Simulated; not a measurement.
# ScAs (model cell, started as wurtzite): phonons and vibrational spectra

Task: relax ScAs (model cell, started as wurtzite), then find its harmonic phonons.

Calculated with an electronic-structure code; DFT PBEsol, scalar-relativistic, plane waves, norm-conserving pseudopotentials.

Most raw output is cut from this account.

The structure was built from a prototype and need not be the compound's stable phase.

### Step 1. Starting point

The structure is hexagonal, space group P6_3mc (No. 186). Conventional cell: a = 4.290 Å, b = 4.290 Å, c = 7.006 Å, α = 90.00°, β = 90.00°, γ = 120.00°. Nearest to Sc lie 4 As at 2.63 Å. Nearest to As lie 4 Sc at 2.63 Å. Farther neighbours are not listed.

### Step 2. Bringing the structure to rest, k-mesh 6×6×4, smearing width 0.02 eV

Harmonic phonons are second derivatives at a point where the forces vanish, and they are wanted at zero stress, so atoms and cell are relaxed first.

input.yaml reads:

```yaml
crystal:
  lattice:
    - [4.29036, 0.0, 0.0]
    - [-2.14518, 3.71556, 0.0]
    - [0.0, 0.0, 7.00616]
  atoms:
    - { symbol: Sc, position: [0.333333, 0.666667, 0.0] }
    - { symbol: Sc, position: [0.666667, 0.333333, 0.5] }
    - { symbol: As, position: [0.333333, 0.666667, 0.375] }
    - { symbol: As, position: [0.666667, 0.333333, 0.875] }
kpoints:
  mp_grid: { grid: [6, 6, 4] }
hamiltonian:
  xc: pbesol
  pseudopotentials: { kind: nc }
scf:
  occupations: { method: gaussian, width: 0.02 }
output:
  forces: true
  stress: true
  eigenvalues: true
  write_density: true
  write_potential: true
  elf: true
  volumetric_format: npy
relax:
  adjacent_minimum: "off"
  f_tol: 0.005
  max_steps: 80
  cell: { stress_tol: 0.05 }
```

The run is started by

```bash
> dft run input.yaml --threads 4 --pin off --max-ram 10240MiB --backend cpu --events-out ev --progress --plain --runs-dir out
```

Run time: 96 s. Hardware: 4 threads of Arm Neoverse V1, shared host; peak memory 0.8 GiB; 6.1 min of CPU time.

The steps of the relaxation:

| step | energy less that of the first step (eV) | largest force component (eV/Å) | pressure (GPa) | volume (Å³) |
| --- | --- | --- | --- | --- |
| 1 | 0.0000 | 0.1548 | -1.12 | 111.69 |
| 2 | -0.0894 | 0.1885 | 0.19 | 108.44 |
| 3 | -0.2633 | 0.3283 | -0.62 | 107.37 |
| 4 | -0.5401 | 0.4967 | -1.67 | 105.33 |
| 5 | -0.9417 | 0.4262 | -2.53 | 102.23 |
| 6 | -1.1893 | 0.1746 | -0.55 | 97.82 |
| 7 | -1.1979 | 0.0030 | 0.21 | 96.82 |
| 8 | -1.1986 | 0.0001 | -0.02 | 97.11 |
| 9 | -1.1986 | 0.0000 | 0.00 | 97.08 |
| 10* | -1.2102 | 0.0000 | 0.44 | 97.08 |
| 11 | -1.2116 | 0.0002 | 0.05 | 97.65 |
| 12 | -1.2116 | 0.0000 | 0.00 | 97.72 |
| 13* | -1.2117 | 0.0000 | 0.01 | 97.72 |

Relaxation steps marked * repeat the geometry before them on a plane-wave basis chosen anew for their cell, so energy and pressure can jump there.

The run keeps the 12 symmetry operations that it works with, so distortions that break them were not tested.

| cell as run | before | after | change |
| --- | --- | --- | --- |
| a (Å) | 4.290 | 4.599 | +7.2 % |
| b (Å) | 4.290 | 4.599 | +7.2 % |
| c (Å) | 7.006 | 5.334 | -23.9 % |
| volume (Å³/atom) | 27.92 | 24.43 | -12.5 % |

The atoms that moved most (Å, as changes of fractional coordinates times the final cell):

| atom | dx | dy | dz | length |
| --- | --- | --- | --- | --- |
| As4 | 0.000 | 0.000 | 0.333 | 0.333 |
| Sc1 | 0.000 | 0.000 | -0.333 | 0.333 |
| Sc2 | 0.000 | 0.000 | -0.333 | 0.333 |
| As3 | 0.000 | 0.000 | 0.333 | 0.333 |

Final coordinates:

```xyz
4
Lattice="4.5993 0.0000 0.0000 -2.2997 3.9831 0.0000 0.0000 0.0000 5.3344" Properties=species:S:1:pos:R:3 pbc="T T T"
Sc    0.0000    2.6554   -0.3334
Sc    2.2997    1.3277    2.3338
As    0.0000    2.6554    2.3338
As    2.2997    1.3277    5.0010
```

Numbers from this step:

```yaml
pressure: 0.006890 GPa
volume_per_atom: 24.43 Å³
gap_on_the_k_mesh: 0 eV
```

ELF in the ac plane at fractional y = 0.333, with atoms of Sc and As within 0.2 Å of it. It is the smooth field of the valence electrons, not physical close to the nuclei.

Ten even steps from '_' (0.03) to '@' (0.83), each cell a mean:
```
==______--####--==__::--**%%
==______::####--==::==--**%%
--______::**%%++::--::==%%##
::______::==##%%##****%%##++
::..::..::::==++******++==--
::======--::....::::::......
==**##**++::__..**%%##::__..
**##%%##**::..**@@%%@@##::..
**%%%%%%##--::%%%%::**@@--..
**%%%%%%**::::##@@**%%@@--..
++######++::__--%%@@@@==__..
--++++++==::____::==--..__..
::::--::::::::----==------::
::..____..==**##%%####%%##++
--______::**%%##==----**%%##
--______::##%%==--====--##%%
```
Columns run along a (4.6 Å), rows up along c (5.3 Å). Atoms in or near the plane, at fractional coordinates: Sc at (0.67, 0.44), As at (0.67, 0.94).

Valence density in the ac plane at fractional y = 0.333, with atoms of Sc and As within 0.2 Å of it. It is the smooth field of the valence electrons, not physical close to the nuclei.

Ten steps, logarithmic in the rise over the least value, from '0' (0 e/Å³) to '9' (12 e/Å³), each cell a mean:
```
00001236989732
10000135999632
00000123687421
00000012333221
00000011222110
00000001222100
00110012455310
11111124788521
11111126878731
11111125888631
01111013676410
00000001343210
00000001222110
00000012333211
00000123455321
10000124899532
```
Columns run along a (4.6 Å), rows up along c (5.3 Å). Atoms in or near the plane, at fractional coordinates: Sc at (0.67, 0.44), As at (0.67, 0.94).

Electrostatic potential energy in the ac plane at fractional y = 0.333, with atoms of Sc and As within 0.2 Å of it. With pseudopotentials it is smooth inside the atoms' cores, unlike the true potential.

Values in eV, 16 rows by 14 columns, each cell a mean:
```
  9   8   7   7   8   8   1 -21 -52 -71 -60 -28  -3   7
  9   8   7   8   9   9   3 -16 -44 -60 -50 -23  -1   8
 10   9   9   9  10  10   7  -3 -22 -31 -26  -8   5   9
 11  11  10  10  11  11  10   6   1  -3  -1   5   9  11
 12  12  11  11  12  11  10   9   6   5   6   8  10  11
 12  12  12  12  12  11   9   6   3   1   2   5   8  10
 11  11  11  11  11   9   6  -1 -12 -21 -16  -3   4   9
 10  10  10  10  10   8   2 -14 -53 -69 -61 -22  -1   7
  9  10  10  10   9   7  -1 -25 -73 -74 -74 -40  -5   6
  9  10  10  10  10   7   0 -20 -66 -74 -73 -31  -3   6
 10  11  11  11  11   9   4  -5 -25 -40 -31  -9   2   8
 11  12  12  12  11  10   8   4  -2  -5  -3   2   7  10
 12  12  12  12  12  11  10   8   6   5   6   8  10  11
 11  11  11  11  11  11  10   8   4   2   3   7  10  11
 10  10   9  10  10  10   8   2 -11 -18 -14  -1   7  10
  9   8   8   8   9   9   4 -11 -35 -47 -40 -17   2   8
```
Columns run along a (4.6 Å; values clipped at the 3rd and 97th percentile), rows up along c (5.3 Å). Atoms in or near the plane, at fractional coordinates: Sc at (0.67, 0.44), As at (0.67, 0.94).

In this step the volume went from 27.92 to 24.43 Å³/atom.

### Step 3. Relaxation, k-mesh 12×12×8, smearing width 0.1 eV

The relaxation is repeated from its end, on the mesh and smearing that suit the cell and gap now reached.

input.yaml, the sections that differ from step 2:

```yaml
crystal:
  lattice:
    - [4.599344227, 0.0, 0.0]
    - [-2.2996721135, 3.9831489413, 0.0]
    - [0.0, 0.0, 5.3343500298]
  atoms:
    - { symbol: Sc, position: [0.3333333333, 0.6666666667, -0.0624995924] }
    - { symbol: Sc, position: [0.6666666667, 0.3333333333, 0.4375004076] }
    - { symbol: As, position: [0.3333333333, 0.6666666667, 0.4374995924] }
    - { symbol: As, position: [0.6666666667, 0.3333333333, 0.9374995924] }
kpoints:
  mp_grid: { grid: [12, 12, 8] }
scf:
  occupations: { method: gaussian, width: 0.1 }
output:
  forces: true
  stress: true
  eigenvalues: true
# hamiltonian, relax: as in step 2
```

The job ended after 63 s (4 threads; peak memory 1.2 GiB; 4.2 min of CPU time).

Relaxation path:

| step | energy less that of the first step (eV) | largest force component (eV/Å) | pressure (GPa) | volume (Å³) |
| --- | --- | --- | --- | --- |
| 1 | 0.0000 | 0.0000 | -0.09 | 97.72 |
| 2 | -0.0001 | 0.0000 | 0.05 | 97.55 |
| 3 | -0.0001 | 0.0000 | 0.00 | 97.62 |
| 4* | -0.0001 | 0.0000 | 0.00 | 97.62 |

Relaxation steps marked * repeat the geometry before them on a plane-wave basis chosen anew for their cell, so energy and pressure can jump there.

Forces are held to the 24 operations that the run works with; a distortion that breaks them can't arise in this run.

| conventional cell, symmetrised | before | after | change |
| --- | --- | --- | --- |
| a (Å) | 4.599 | 4.601 | +0.0 % |
| b (Å) | 4.599 | 4.601 | +0.0 % |
| c (Å) | 5.334 | 5.326 | -0.2 % |
| volume (Å³/atom) | 24.43 | 24.41 | -0.1 % |

Numbers from this step:

| Quantity | Value |
| --- | --- |
| pressure | -0.001708 GPa |
| volume per atom | 24.41 Å³ |

In this step the volume went from 24.43 to 24.41 Å³/atom.

### Step 4. Tight relaxation

Phonons need a cell at rest on their own settings, so the relaxation is repeated with tight tolerances on forces and stress on the k mesh and occupations of the first response run.

input.yaml, the sections that differ from step 3:

```yaml
crystal:
  lattice:
    - [4.6005392791, 0.0, 0.0]
    - [-2.3002696396, 3.9841838868, 0.0]
    - [0.0, 0.0, 5.3260967529]
  atoms:
    - { symbol: Sc, position: [0.3333333333, 0.6666666667, -0.0625] }
    - { symbol: Sc, position: [0.6666666667, 0.3333333333, 0.4375] }
    - { symbol: As, position: [0.3333333333, 0.6666666667, 0.4375] }
    - { symbol: As, position: [0.6666666667, 0.3333333333, 0.9375] }
scf:
  occupations: { method: methfessel_paxton, width: 0.2 }
relax:
  adjacent_minimum: "off"
  f_tol: 0.001
  max_steps: 60
  cell: { stress_tol: 0.01 }
# kpoints, hamiltonian, output: as in step 3
```

Elapsed: 36 s, on 4 threads; peak memory 1.2 GiB; 2.4 min of CPU time.

Little changed from the start: no atom moved by 0.005 Å and no cell edge by 0.1 %.

This step gave:

```
pressure : -3.63e-4 GPa
```

The forces vanish by symmetry and the pressure is 0.000 GPa, within the tolerances set. The cell now holds 24.41 Å³/atom. Within 0.01 Å the structure now has space group P6_3/mmc, not the P6_3mc of the start.

### Step 5. Zone-centre response

The zone centre comes first: it holds the modes that light can see, as far as symmetry allows. No field response is asked, since the mesh shows no gap.

Changes to input.yaml since step 4:

```diff
@@ -18,9 +18,4 @@
 output:
-  forces: true
-  stress: true
   eigenvalues: true
-relax:
-  adjacent_minimum: "off"
-  f_tol: 0.001
-  max_steps: 60
-  cell: { stress_tol: 0.01 }
+phonons:
+  method: dfpt
```

The job ended after 6.4 min (4 threads; peak memory 5.8 GiB; 25 min of CPU time).

Numbers from this step:

* sum-rule residual before enforcement: 1.68e-4 eV/Å²
* point group: 6/mmm
* highest optical mode at the zone centre (no LO-TO term): 266.9 cm⁻¹
* lowest optical zone-centre mode: 114.4 cm⁻¹

Patterns of degenerate modes are one choice out of their space. The modes at Γ (shares of kinetic energy by element, %):

| mode | frequency (cm⁻¹) | symmetry | Sc % | As % |
| --- | --- | --- | --- | --- |
| 1 | 0.0 | acoustic | 38 | 62 |
| 2 | 0.0 | acoustic | 37 | 63 |
| 3 | 0.0 | acoustic | 38 | 62 |
| 4 | 114.4 | E2g | 31 | 69 |
| 5 | 114.4 | E2g | 31 | 69 |
| 6 | 131.1 | B1g | 37 | 63 |
| 7 | 230.1 | A2u | 62 | 38 |
| 8 | 240.4 | E2g | 69 | 31 |
| 9 | 240.4 | E2g | 69 | 31 |
| 10 | 249.6 | E1u | 63 | 37 |
| 11 | 249.6 | E1u | 63 | 37 |
| 12 | 266.9 | B1g | 63 | 37 |

Displacements in mode 4 (114.4 cm⁻¹), the largest set to 1:
```
Sc1  0.00 -0.87  0.00
Sc2  0.00  0.87  0.00
As3  0.00  1.00  0.00
As4  0.00 -1.00  0.00
```

Displacements in mode 7 (230.1 cm⁻¹), the largest set to 1:
```
Sc1  0.00  0.00  1.00
Sc2  0.00  0.00  1.00
As3  0.00  0.00 -0.60
As4  0.00  0.00 -0.60
```

Before it was imposed, the acoustic sum rule was missed by 1.7e-4 eV/Å². Small misses are needed for a sound result but don't prove that mesh and cutoff are converged. The lowest optical mode is real, 114 cm⁻¹.

### Step 6. Response at finite wavevector

The mesh has a single point along some directions, so zone-edge points there are not solved. Linear response on a 2×2×1 q mesh gives force constants as far as a supercell of that size would.

Changes to input.yaml since step 5:

```diff
@@ -21 +21,9 @@
   method: dfpt
+  qmesh: [2, 2, 1]
+  temperatures: { t_max: 1000, t_step: 50 }
+  qpath:
+    path:
+      - [[0.0, 0.0, 0.0], [0.5, 0.0, 0.0], [0.33333333, 0.33333333, 0.0], [0.0, 0.0, 0.0], [0.0, 0.0, 0.5], [0.5, 0.0, 0.5], [0.33333333, 0.33333333, 0.5], [0.0, 0.0, 0.5]]
+      - [[0.5, 0.0, 0.5], [0.5, 0.0, 0.0]]
+      - [[0.33333333, 0.33333333, 0.5], [0.33333333, 0.33333333, 0.0]]
+    npoints: 10
```

It took 12 min on 4 threads; peak memory 5.3 GiB; 49 min of CPU time.

Numbers from this step:

| Quantity | Value |
| --- | --- |
| sum-rule residual before enforcement | 1.84e-4 eV/Å² |
| lowest mode on the q mesh (acoustic modes at Γ apart) | 22.05 cm⁻¹ |
| highest frequency at a solved wavevector (no LO-TO term at Γ) | 266.9 cm⁻¹ |

Frequencies (cm⁻¹) solved at each irreducible wavevector; negative means imaginary. Frequencies by wavevector, by row:

| q in reciprocal lattice units | star | mode 1 | mode 2 | mode 3 | mode 4 | mode 10 | mode 11 | mode 12 |
| --- | --- | --- | --- | --- | --- | --- | --- | --- |
| 0 0 0 | 1 | 0 | 0 | 0 | 114.4 | 249.6 | 249.6 | 266.9 |
| 0 -0.5 0 | 3 | 22.1 | 82.3 | 111.6 | 117.7 | 252.5 | 263.2 | 264.7 |

Symmetry leaves 2 wavevectors to solve. The lowest mode among them, the acoustic zeros apart, lies at q = (0, -0.5, 0) and is real, 22.1 cm⁻¹.

### Step 7. Summary of results

| Quantity | Value |
| --- | --- |
| space group after relaxation (within 0.01 Å) | P6_3/mmc |
| volume per atom | 24.4 Å³ |
| electronic character | no gap on this mesh |
| highest optical mode at the zone centre (no LO-TO term) | 267 cm⁻¹ |
| lowest optical zone-centre mode | 114 cm⁻¹ |
| lowest mode on the q mesh (acoustic modes at Γ apart) | 22.1 cm⁻¹ |
| imaginary modes on the 2×2×1 q mesh | none |

**Reading.** The structure is a minimum as far as tested: no mode is imaginary at the 2 irreducible wavevectors of the 2×2×1 mesh, and the softest away from the acoustic zeros lies at 22 cm⁻¹. The optical modes at Γ span 114 to 267 cm⁻¹. The q mesh is too sparse to interpolate, so only the solved wavevectors are given. The relaxed cell left the space group of the starting entry, even within 0.1 Å, so it may not be the phase that the entry, or a measurement on it, describes. With no gap, or one that is small against the smearing, the frequencies hang on the k mesh and the smearing, most of all near Kohn anomalies. The starting cell was built on a prototype and not taken from a measurement, so the phase need not exist. These are harmonic frequencies at zero temperature: anharmonic shifts, linewidths and thermal expansion are left out.

[Logs are printed without paths, hosts, clocks, repeated set-up lines and the standing remarks that a program may print on its own settings, such as how far it seeks lower states.]

[Hosts, paths, dates, database ids (printed as entryN), source tags and the programs' standing remarks are cut or masked in the printed files.]
